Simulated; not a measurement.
# Lattice dynamics of SnPb (model cell, started as rocksalt type), part 2 of 2

How does SnPb (model cell, started as rocksalt type) vibrate, and is this structure a minimum?

DFT PBEsol, scalar-relativistic, plane waves, PAW; PAW set soft_1.

So far. Step 4 (Relaxing to small forces for the phonons): The forces vanish by symmetry and the pressure is -0.008 GPa, within the tolerances set. The cell now holds 30.11 Å³/atom. Step 5 (Modes at Γ): Before it was imposed, the acoustic sum rule was missed by 9.4e-6 eV/Å². Small misses are needed for a sound result but don't prove that mesh and cutoff are converged. The lowest optical mode is real, 109 cm⁻¹. The relaxed cell has a = 6.222 Å (conventional setting).

The structure was built from a prototype and need not be the compound's stable phase.

## 6. Response at finite wavevector

Stability and thermal properties need the whole zone. Linear response on a 4×4×4 q mesh gives force constants as far as a supercell of that size would.

input.yaml reads:

```yaml
crystal:
  lattice:
    - [0.0, 3.1111967091, 3.1111967091]
    - [3.1111967091, 0.0, 3.1111967091]
    - [3.1111967091, 3.1111967091, 0.0]
  atoms:
    - { symbol: Pb, position: [0.0, 0.0, 0.0] }
    - { symbol: Sn, position: [0.5, 0.5, 0.5] }
kpoints:
  mp_grid: { grid: [12, 12, 12] }
hamiltonian:
  xc: pbesol
  pseudopotentials: { kind: paw, paw: { folder: soft_1 }, xc_functional: pbe }
scf:
  occupations: { method: methfessel_paxton, width: 0.2 }
output:
  eigenvalues: true
phonons:
  method: dfpt
  qmesh: [4, 4, 4]
  temperatures: { t_max: 1000, t_step: 50 }
  qpath:
    path:
      - [[0.0, 0.0, 0.0], [0.5, 0.0, 0.5], [0.625, 0.25, 0.625]]
      - [[0.375, 0.375, 0.75], [0.0, 0.0, 0.0], [0.5, 0.5, 0.5], [0.5, 0.25, 0.75], [0.5, 0.0, 0.5]]
    npoints: 10
```

Command:

```sh
$ dft run input.yaml --threads 4 --pin off --max-ram 10240MiB --backend cpu --events-out ev --progress --plain --runs-dir out
```

Numbers of over 12 decimals in the logs are rounded to 6 here.

What it wrote:

```text
[...]
Crystal: 2 atoms, lattice volume = 60.230 Å³
Basis set: ecut = 420 eV, 1243 PW (Γ), exchange–correlation on 60×60×60 points (8 copies of the dense FFT grid, shifted against one another)
Bands: 18, of which v1, the nominal top of the filled ones, is band 14 counted from 1 (13 counted from 0)
Symmetry: 48 space group operations
k-points: 72 of 1728
[...]
SCF iter   1: F=—  HF=-17706.917297 eV  |F-HF|=—  |Δ(HF+E_count)|=         —  Δρ=2.06e-2  dr2=5.05e-1  ethr=3.10e-3  ⟨swp⟩=5.8  Hψ=6900  notcnv=0
[...]
SCF iter  10: F=-17706.724535 eV  HF=-17706.724535 eV  |F-HF|=3.64e-12  |Δ(HF+E_count)|=  2.91e-11  S|Δr|=    0.00e0  Δρ=7.85e-8  dr2=3.63e-12  ethr=1.00e-12  ⟨swp⟩=5.6  Hψ=6959  notcnv=0
SCF 1 converged in 10 iterations: F = -17706.724535 eV  dr2 = 3.63e-12
[...]
SCF iter   5: F=-17706.724535 eV  HF=-17706.724535 eV  |F-HF|=3.64e-12  |Δ(HF+E_count)|=  3.64e-12  S|Δr|=    0.00e0  Δρ=7.30e-8  dr2=1.74e-12  ethr=1.00e-12  ⟨swp⟩=3.0  Hψ=3202  notcnv=0
SCF 2 converged in 5 iterations: F = -17706.724535 eV  dr2 = 1.74e-12
phonons: the bands overlap, so this run is a metal and interpolates without the dipole-dipole term. If the crystal is really an insulator or semiconductor, its LO-TO splitting is missing
NSCF: frozen V_eff on 72 k-points
WARN: eigensolver did not converge in 2 slots of this pass, the one above among them; of largest residual over every band (k=28): 1 band(s) unlocked (lowest unlocked band 17, counted from 0; max residual 9.47e-6 eV among the unlocked bands, 9.47e-6 eV over every band); of lowest unlocked band (k=28): band 17
[...]
DFPT response loops at q = (0, 0, 0) (fractional): preconditioner auto → Kerker (q_TF=auto, 2.401 Å⁻¹) (partly filled bands, converged f_vac=0.000); β = 1.00, the filter's whole step (`scf.mixing.beta` (0.50) is not read by the response loops under this deck's `scf.mixing.preconditioner`; to damp them name `kerker` or `kerker_dos`, under which they read `scf.mixing.beta`, and type it under 1.00, their step now; both keys bind the ground state too); Broyden in place of MSR1
[...]
SCF converged after 10 iterations
[...]
Free energy (F): -17706.724535 eV
[...]
Internal energy: -17706.721402 eV  (E = F + TS)
E sigma→0 (E₀):  -17706.723751 eV
Entropy (-TS):   -0.003133 eV (-1.567 meV/atom)
Fermi energy:    9.954680 eV
[...]
--- Band table (eV; the first three rows and the last of 72) ---
  k-point 0: bands = [... 10 lower, -1.3110, 7.7288, 10.1618, 10.1618, 10.1618, 15.2250, 15.2250, 15.2250]
  k-point 1: bands = [... 10 lower, -1.2312, 7.2164, 10.1793, 10.1793, 10.4861, 14.8605, 14.8744, 14.8744]
  k-point 2: bands = [... 10 lower, -0.9926, 6.1614, 10.2396, 10.2396, 10.9705, 14.1229, 14.1229, 14.1301]
  k-point 71: bands = [... 10 lower, 1.7927, 3.3008, 6.4493, 6.4493, 11.9921, 12.3997, 16.1865, 16.1865]
--- Phonons (Γ-DFPT): 2 representative perturbations + reference (Σ response iterations 6) ---
  ASR residual: 9.106e-6 → 0.000e0 eV/Å²; symmetrization residual: 6.923e-5 eV/Å²
  ASR residual per site (eV/Å²): 2.43e-6 9.11e-6
  Γ frequencies (cm⁻¹): 0.00 0.00 0.00 109.02 109.02 109.02
--- Phonons (arbitrary-q DFPT): 8 irreducible q on the 4×4×4 mesh ---
  q = [0.0000, 0.0000, 0.0000] (star 1, of the zone-centre solve; hermiticity 4.20e-5, symmetrization 6.99e-12): -0.00 0.00 0.00 109.02 109.02 109.02
  q = [0.0000, 0.0000, 0.2500] (star 8, 2 solved perturbations on 936 of 1728 k-point pairs; hermiticity 9.06e-6, symmetrization 4.30e-12): 38.97 38.97 48.75 65.77 82.73 82.73
[...]
q = [0.0000, 0.2500, 0.2500] (star 6, 4 solved perturbations in 1608 linear systems a pass and spin channel, the states on 510 of 1728 k-point pairs; hermiticity 4.70e-5, symmetrization 8.84e-13): -13.98 -13.98 60.14 86.63 104.02 104.02
[...]
sum rule: each row above includes the acoustic sum rule's correction from the zone centre's row sums; it moved no ω² by more than (0.14 cm⁻¹)²
  mesh force constants: q→R imaginary residual 9.26e-18; ASR residual 9.106e-6 → 0.000e0 eV/Å²; symmetrization residual 2.220e-15 eV/Å²
  interpolated dispersion: 62 rows × 6 modes
  density of states and harmonic sums: on the 20×20×20 q-mesh, interpolated from the force constants of a 4×4×4 supercell (no non-analytic term)
  largest difference from the sums on the solved wave vectors: F 5.39e-2 eV, S 6.38e-5 and C_V 1.01e-5 eV/K
  zero-point energy: 0.023874 eV/cell   skipped modes (ω ≤ 0): 188, of them read as no rigid motion or as one in doubt: 185 (6.349e-1 modes/cell left out, lowest -26.18 cm⁻¹)   left out of the sums: 1.06e-1 of the cell's modes: C_V's classical limit lies that fraction below 3 k_B per atom; for a crystal, a wire or a layer, F and S can be off by more, and a phonons.interpolated_qmesh denser along its periods is the remedy for the sampling
```

Run time: 6.9 min. Hardware: 4 threads of Arm Neoverse V1, shared host; peak memory 4.1 GiB; 27 min of CPU time.

Numbers from this step:

* sum-rule residual before enforcement: 9.11e-6 eV/Å²
* lowest frequency on the path: -26.27 cm⁻¹
* highest frequency on the path or at a solved wavevector: 112.9 cm⁻¹
* lowest mode on the q mesh (acoustic modes at Γ apart): -25.37 cm⁻¹

Frequencies (cm⁻¹) solved at each irreducible wavevector; negative means imaginary. Frequencies by wavevector, by row:

```tsv
q in reciprocal lattice units	star	mode 1	mode 2	mode 3	mode 4	mode 5	mode 6
0 0 0	1	0	0	0	109	109	109
0 0 0.25	8	39	39	48.8	65.8	82.7	82.7
0 0 -0.5	4	61.8	61.8	71.1	78.9	78.9	94.6
0 0.25 0.25	6	-14	-14	60.1	86.6	104	104
0 0.25 -0.5	24	34.7	36.2	42.2	94	96.3	103.7
0 0.25 -0.25	12	-16.1	52.8	65.4	77.7	86.1	104.2
0 -0.5 -0.5	3	-25.4	-22.9	-22.9	110.2	110.2	112.3
0.25 -0.5 -0.25	6	-20.6	-20.6	65.9	84.6	109.2	109.2
```

Interpolated from a 4×4×4 q mesh. The phonon branches at the labelled points (cm⁻¹):

```tsv
point	branch 1	branch 2	branch 3	branch 4	branch 5	branch 6
Γ	0	0	0	109	109	109
halfway	-14	-14	60	87	104	104
X	-25	-23	-23	110	110	112
halfway	-26	3	9	105	106	112
U	-26	34	45	94	97	113
jump to K	-26	34	45	94	97	113
halfway	-16	56	58	74	75	95
Γ	0	0	0	109	109	109
halfway	39	39	49	66	83	83
L	62	62	71	79	79	95
halfway	38	38	64	82	100	100
W	-21	-21	66	85	109	109
halfway	-25	-24	40	98	107	112
X	-25	-23	-23	110	110	112
```

The phonon branches as a text plot (rows in cm⁻¹):

```
    110 |**     *************         ***                ********
    104 | **   * ***   **    **     **  **             **   ***
     98 |   ***         ***    *  ***    **         ***
     93 |  *    *         ***   *****           *****       **
     87 |   *  *           * **           **   *   *     ***
     81 |    **             **** ***        *    ********
     75 |                      **          * ****
     69 |                        *           *  ****
     64 |                   ****            *  ***  ********
     58 |    ****          *   **             **  **        *
     52 |   *                **  *           **     *
     46 |        *        * *    *          **       *       *
     40 |                * *      **       **         *
     35 |  *      **      *       **
     29 |               **          *     **           *      *
     23 |               *           *     *
     17 | *                              *              *
     11 |              *             *  **
      6 |              *                *
      0 |*                            **
     -6 | *                          *
    -12 |  *****    *               *                          *
    -18 |       *           ********                     *
    -23 |        ***********                              *******
         Γ           X  U|K            Γ         L        W     X
```

Tetrahedra on a 20×20×20 mesh, mean over bins of 2 cm-1. Interpolated from a 4×4×4 q mesh. The phonon density of states by wavenumber; read off at these points:

```tsv
wavenumber (cm⁻¹)	phonon density of states (1/cm⁻¹/cell)
-27.0	1.0e-5
-23.0	0.0345
-19.0	0.0348
-15.0	0.0308
-11.0	0.0216
-9.0	0.0187
-5.0	0.0159
-1.0	0.0146
3.0	0.0143
7.0	0.0143
11.0	0.0150
15.0	0.0164
19.0	0.0197
23.0	0.0243
25.0	0.0262
29.0	0.0293
33.0	0.0327
37.0	0.0360
41.0	0.0399
45.0	0.0452
49.0	0.0537
53.0	0.0668
55.0	0.0839
57.0	0.0808
61.0	0.0416
63.0	0.0567
67.0	0.00876
71.0	0.00812
75.0	0.0284
79.0	0.0528
83.0	0.0894
87.0	0.0717
91.0	0.0811
95.0	0.0969
97.0	0.0927
101.0	0.0875
105.0	0.0931
107.0	0.0992
109.0	0.0740
113.0	0.0152
```

The partial phonon density of states has structure finer than the step of the table below, so its rows give means over 5 cm⁻¹, whole bins alone (the curve runs from -36.2 to 126 cm⁻¹). Peaks (cm⁻¹: height): Pb -19.8: 0.0291, 11.8: 0.0193, 30.2: 0.0316, 54.7: 0.0624, 105.8: 0.0334; Sn -19.8: 0.0176, 30.2: 0.0166, 83.3: 0.0663.

Phonopy on the run's constants, 15x15x15 mesh, Gaussian sigma 2.0 cm-1. Interpolated from a 4×4×4 q mesh. Table of partial phonon density of states by wavenumber; means over each step; values in 1/cm⁻¹/cell:

```tsv
wavenumber (cm⁻¹)	Pb	Sn
-30	8.7e-4	5.5e-4
-25	0.0122	0.00751
-20	0.0270	0.0163
-15	0.0174	0.0104
-10	0.00987	0.00590
-5	0.00398	0.00234
0	0.00116	6.8e-4
5	0.00599	0.00348
10	0.0161	0.00935
15	0.0151	0.00867
20	0.0129	0.00730
25	0.0113	0.00614
30	0.0283	0.0149
35	0.0191	0.00955
40	0.0270	0.0123
45	0.0340	0.0137
50	0.0426	0.0130
55	0.0606	0.0114
60	0.0511	0.00598
65	0.0361	0.00363
70	0.00568	0.00879
75	0.00328	0.0265
80	0.00895	0.0531
85	0.0143	0.0632
90	0.0190	0.0594
95	0.0266	0.0645
100	0.0298	0.0587
105	0.0324	0.0576
110	0.0229	0.0384
115	0.00405	0.00652
120	3.3e-5	5.2e-5
```

Second derivatives of the energy by pair, one row for each kind of neighbour of each atom listed. Each entry sums the pair over the periodic images of the supercell that the q mesh stands for, and in a polar crystal it holds the long-range dipole part too. Force constants by pair, by row:

```tsv
atom	neighbour	distance (Å)	third of the trace (eV/Å²)	along the pair's line (eV/Å²)
Pb1	itself	0	3.004	–
Pb1	Sn	3.111	-0.369	-1.505
Pb1	Pb	4.4	-0.062	-0.127
Pb1	Sn	5.389	0.0186	0.0213
Pb1	Pb	6.222	0.0158	0.0135
Pb1	Sn	6.957	-0.0231	-0.0549
Sn2	itself	0	2.906	–
Sn2	Pb	3.111	-0.369	-1.505
Sn2	Sn	4.4	-0.0617	-0.1273
Sn2	Pb	5.389	0.0186	0.0213
Sn2	Sn	6.222	0.0235	0.0282
Sn2	Pb	6.957	-0.0231	-0.0549
```

Symmetry leaves 8 wavevectors to solve. The lowest mode among them, the acoustic zeros apart, lies at q = (0, -0.5, -0.5) and is imaginary, 25.4i cm⁻¹, so the energy falls along it.

## 7. Isotope substitution, element Pb, natural mass 207.2 amu

An isotope changes the mass and not the force constants, so no new electronic calculation is needed; the shifts show which modes move this element.

The same force constants with the mass of Pb changed from 207.200 to 203.973 u (phonopy, no LO-TO term). Both lists are sorted by frequency; levels can cross, so a row need not hold one and the same mode. Modes under 3 cm⁻¹ are left out. Isotope shifts, by row:

```tsv
q	rank	natural mass (cm⁻¹)	changed mass (cm⁻¹)
0 0 0	4	109	109.3
0 0 0	5	109	109.3
0 0 0	6	109	109.3
0 0 0.25	1	38.97	39.18
0 0 0.25	2	38.97	39.18
0 0 0.25	3	48.75	49.07
0 0 0.25	4	65.77	65.86
0 0 0.25	5	82.73	82.93
0 0 0.25	6	82.73	82.93
0 0 -0.5	1	61.76	62.24
0 0 -0.5	2	61.76	62.24
0 0 -0.5	3	71.08	71.64
0 0 -0.5	4	78.92	78.92
0 0 -0.5	5	78.92	78.92
0 0 -0.5	6	94.58	94.58
0 0.25 0.25	1	-13.98	-14.05
0 0.25 0.25	2	-13.98	-14.05
0 0.25 0.25	3	60.14	60.57
0 0.25 0.25	4	86.63	86.7
0 0.25 0.25	5	104	104.3
0 0.25 0.25	6	104	104.3
```

A mode of this element alone would shift by +0.79 %. The highest zone-centre frequency without the field goes from 109.0 to 109.3 cm⁻¹ (+0.3 %). The product of the frequency ratios over all optical modes at Γ is 1.009; the product rule, (m/m′)^(3k/2) (M′/M)^(3/2) with k = 1 such atoms and M the mass of the cell, gives 1.009.

## 8. Another isotope, element Sn, natural mass 118.71 amu

The same for Sn, from 118.71 to 123.91 u.

A mode of this element alone would shift by -2.12 %. The highest zone-centre frequency without the field goes from 109.0 to 107.6 cm⁻¹ (-1.3 %). The product of the frequency ratios over all optical modes at Γ is 0.960; the product rule, (m/m′)^(3k/2) (M′/M)^(3/2) with k = 1 such atoms and M the mass of the cell, gives 0.960.

## 9. Results

```yaml
space_group_after_relaxation_within_0p01_a: Fm-3m
volume_per_atom: 30.1 Å³
electronic_character: no gap on this mesh
highest_optical_mode_at_the_zone_centre_no_lo_to_term: 109 cm⁻¹
lowest_optical_zone_centre_mode: 109 cm⁻¹
lowest_mode_on_the_q_mesh_acoustic_modes_at_gamma_apart: -25.4 cm⁻¹
highest_frequency_on_the_path_or_at_a_solved_wavevector: 113 cm⁻¹
imaginary_modes_on_the_4x4x4_q_mesh: yes
```

In words: Modes are clearly imaginary (beyond 10i cm⁻¹) at 4 of the 8 irreducible wavevectors, most at q = (0, -0.5, -0.5) (25.4i cm⁻¹), so this structure is not a minimum of the energy. The optical modes at Γ form one degenerate level at 109 cm⁻¹. With no gap, or one that is small against the smearing, the frequencies hang on the k mesh and the smearing, most of all near Kohn anomalies. Spin-orbit coupling is left out, which can matter for the heavy elements here. The PAW files were made for PBE and serve the other functionals too. A phonon run warned that its eigensolver left some bands unconverged in a pass. The starting cell was built on a prototype and not taken from a measurement, so the phase need not exist. These are harmonic frequencies at zero temperature: anharmonic shifts, linewidths and thermal expansion are left out.

[Logs are printed without paths, hosts, clocks, repeated set-up lines and the standing remarks that a program may print on its own settings, such as how far it seeks lower states.]

[Hosts, paths, dates, database ids (printed as entryN), source tags and the programs' standing remarks are cut or masked in the printed files.]
